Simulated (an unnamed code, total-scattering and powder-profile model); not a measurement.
# Reading a pair distribution function

The sample is crystalline CoBiS3. Simulated PDF in the usual small-box form: Gaussian pair peaks weighted by bi bj/⟨b⟩² (atomic numbers for X-rays), the baseline −4πρ₀r, resolution damping and a Fourier cut at Qmax. Settings: X-ray weights (bi = Z), Uiso Bi 0.0039, Co 0.0051, S 0.0072 Å², Qmax 20 Å⁻¹, Qdamp 0.03 Å⁻¹, Qbroad 0 Å⁻¹, δ₂ 2.5 Å², r up to 18.0 Å, spherical particle of diameter 16 Å.

r (Å), G (Å⁻²) and a bar:
```
     1.00      -0.57 ######
     1.20      -0.63 #####
     1.40      -0.75 #####
     1.80      -0.85 ####
     2.00      -1.01 ###
     2.20       0.19 ##########
     2.40      -0.87 ####
     2.80       1.11 ###############
     3.00      -0.71 #####
     3.20       0.81 #############
     3.40      -0.91 ####
     3.80       0.40 ###########
     4.00      -0.52 ######
     4.20       1.76 ###################
     4.40       3.70 ##############################
     4.60      -1.55 
     5.00      -0.36 #######
     5.20      -0.44 ######
     5.40      -0.26 #######
     5.60       0.64 ############
     6.00       0.73 #############
     6.20       0.21 ##########
     6.40      -1.19 ##
     6.60      -0.82 ####
     7.00       2.14 #####################
     7.20       1.04 ###############
     7.40      -0.02 #########
     7.60      -0.25 #######
     7.80      -0.63 #####
     8.20       1.20 ################
     8.40      -0.40 #######
     8.60       0.66 #############
     8.80      -0.32 #######
     9.20      -0.25 #######
     9.40      -0.17 ########
     9.60       1.09 ###############
     9.80      -0.41 #######
    10.20       0.06 #########
    10.40      -0.29 #######
    10.60      -0.06 #########
    10.80      -0.30 #######
    11.20       0.82 ##############
    11.40       0.01 #########
    11.60      -0.31 #######
    11.80      -0.19 ########
    12.00       0.03 #########
    12.40      -0.25 #######
    12.60      -0.02 #########
    12.80       0.18 ##########
    13.00      -0.02 #########
    13.40       0.01 #########
    13.60       0.04 #########
    13.80      -0.06 #########
    14.00       0.12 ##########
    14.40      -0.07 ########
    14.60       0.05 #########
    14.80       0.03 #########
    15.00       0.00 #########
    15.20       0.00 #########
    15.60       0.01 #########
    15.80      -0.01 #########
    16.00      -0.01 #########
    16.20       0.01 #########
    16.60       0.00 #########
    16.80       0.01 #########
    17.00      -0.01 #########
    17.20       0.01 #########
    17.60      -0.01 #########
    17.80       0.01 #########
    18.00       0.00 #########
```

Q: Which pairs make the first peaks, at what distances and how many?

| maximum (Å) | G (Å⁻²) | heaviest pairs near it |
| --- | --- | --- |
| 2.22 | 0.2 | Co–S 2.173 to 2.240 Å, 5 per Co on average |
| 2.78 | 1.1 | Bi–S 2.782 Å, 4 per Bi on average |
| 3.19 | 0.8 | Bi–S 3.192 Å, 4 per Bi on average |
| 3.88 | 1.2 | Bi–Co 3.877 Å, 4 per Bi on average |

Weights bi bj/⟨b⟩² an atom pair: Bi–Bi 6.90, Bi–Co 2.24, Bi–S 1.33, Co–Co 0.73, Co–S 0.43, S–S 0.26.

Further pairs under 3.3 Å, not among the heaviest above: S–S 3.034 Å, 2.7 per S.

Below the shortest distance G follows −4πρ₀r with ρ₀ = 0.0487 Å⁻³, a slope of -0.612 Å⁻³, scaled by the particle's shape factor. The cut at Qmax adds ripples of period 2π/Qmax = 0.31 Å.

The structure:

Space group P4mm (no. 99), a = 4.2906 Å, c = 5.5804 Å.

```csv
site,atom,x,y,z
1a,Bi,0,0,0.0282
1b,Co,1/2,1/2,0.5955
2c,S,0,1/2,0.7109
1b,S,1/2,1/2,0.2062
```

The structure is made up (other elements in a known structure type) and was relaxed with DFT (PBE) in that symmetry; it need not be stable.

Run time: 2.4 min on 4 threads of Arm Neoverse V2, shared host (unnamed code, cell relaxation, PBE, spin-polarised, CoBiS3, 5 atoms, k-mesh 6×6×6, cutoff 420 eV).

[Logs are printed without paths, hosts, clocks, repeated set-up lines and the standing remarks that a program may print on its own settings, such as how far it seeks lower states.]

[A formula made up here can match a known compound.]
